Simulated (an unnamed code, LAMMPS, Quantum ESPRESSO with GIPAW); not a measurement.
# From 27Al NMR to local structure in Si4Al4Sr2O16

The model is an aluminosilicate glass of 26 atoms, Si4Al4Sr2O16, relaxed by DFT. Its 27Al parameters were calculated by GIPAW (PBE, shifts against aqueous Al3+), field gradients by PAW.

```
line  δ_iso (ppm)  span on the shift scale (ppm)  |C_Q| (MHz)   η_Q
   1         77.3                           22.6         5.73  0.36
   2         67.7                           58.3         7.28  0.27
   3         57.9                           50.9         8.14  0.58
   4         44.2                          139.1        14.44  0.27
```

Which structural unit stands behind each line?

In the model: Al[4]: lines 1, 2, 3; Al[5]: line 4. The classes stand apart in shift or in quadrupolar coupling.

```
atom  surroundings                                                   further  mean bond (Å)  bridge angle (°)  δ_iso (ppm)
 Al5         Al[4]                  next 3 Al, 2 Si (an anion bridges three)          1.775               127         77.3
 Al6         Al[4]                                           next 2 Al, 2 Si          1.768               143         67.7
 Al7         Al[4]                  next 2 Al, 3 Si (an anion bridges three)          1.792               134         57.9
 Al8         Al[5]  next 3 Al, 2 Si (an anion bridges three) (a shared edge)          1.890               112         44.2
```

Higher coordination shields Al: the mean shift drops by 23 ppm for each further neighbour, judged on single atoms in some classes. A cell this small, quenched at 20 K/ps, samples local units but gives no reliable shares of them. Strain and the lack of motion tend to raise the couplings of tetrahedral and modifier sites above measured ones. In tests on four oxide crystals this set-up gave field gradients 4 to 9 % above those of a second PAW code at oxygen, and 6 % below at Al in corundum. The k mesh (2×2×2, shifted) is coarse and was not converged for this cell. The reference line of 27Al has a scatter of 4.0 ppm.

Measured cost of this study's runs, whether or not they are used above (PBE, SrAl2Si2O8, 26 atoms, k-mesh 2×2×2), on shared hosts:

| program | run | cutoff | hardware | wall time |
| --- | --- | --- | --- | --- |
| unnamed code | SCF and fields at the nuclei | 420 eV | 4 threads of Arm Neoverse N1 | 14 s |

Each time is that of one step. Some steps read the files of earlier runs, which need not all be listed here.

[Logs are printed without paths, hosts, clocks, repeated set-up lines and the standing remarks that a program may print on its own settings, such as how far it seeks lower states.]

[Hosts, paths, dates, database ids (printed as entryN), source tags and the programs' standing remarks are cut or masked in the printed files.]

[Where a shifted k mesh is named, it is that of the shielding runs; field gradients and relaxations by the unnamed code can have run on the unshifted mesh.]

[This study's Quantum ESPRESSO runs used a patched development version (8.0dev).]
